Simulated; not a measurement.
Planning a run of the program on Al2Se3 (alpha (ferroelectric) quintuple layer). The input:

```yaml
crystal:
  lattice:
    - [3.7897032775, 0.0, 0.0]
    - [-1.8948516388, 3.2819793111, 0.0]
    - [0.0, 0.0, 35.7]
  atoms:
    - { symbol: Se, position: [0.0, 0.0, 0.587686756] }
    - { symbol: Al, position: [0.3333333333, 0.6666666667, 0.5559933346] }
    - { symbol: Se, position: [0.3333333333, 0.6666666667, 0.490792555] }
    - { symbol: Al, position: [0.6666666667, 0.3333333333, 0.4464901811] }
    - { symbol: Se, position: [0.0, 0.0, 0.412313244] }
  periodic: [true, true, false]
kpoints:
  mp_grid: { grid: [6, 6, 1] }
hamiltonian:
  xc: pbe
  pseudopotentials: { kind: paw, paw: { folder: soft_1 } }
scf:
  occupations: { method: fixed }
gw:
  n_empty_bands: 86
  ecut_chi: 19.5
  qp_bands: [v2, c2]
  qp_kpoints: band_edges
  screening: { model: contour_deformation }
```

```sh
dft run input.yaml --threads 4 --pin off --max-ram 17510MiB --backend cpu --events-out ev --progress --plain --runs-dir out
```

Question: Estimate wall time and host memory on 4 threads of Arm Neoverse V1, shared host.

It took 38 s; on shared hardware allow 19 s to 75 s. Peak host memory was 1.2 GiB. The sizes that set the cost: 8687 plane waves a state, 7 irreducible k points, 113 bands summed, 103 plane waves in the screening and 10 SCF cycles.

The screening grows as filled bands × empty bands × pairs of k points, times the square of the screening basis for the matrix.

[Paths, hosts, dates, memory and timing lines, banners, echoed tables and standing remarks are left out of the program output.]

[Logs are printed without paths, hosts, clocks, repeated set-up lines and the standing remarks that a program may print on its own settings, such as how far it seeks lower states.]

[Runs of the session that timed out or met a known fault of the program may be left out.]

[Cells called generated may have been cut or substituted from an entry of the Crystallography Open Database or the Materials Project.]

[Hosts, paths, dates, database ids (printed as entryN), source tags and the programs' standing remarks are cut or masked in the printed files.]
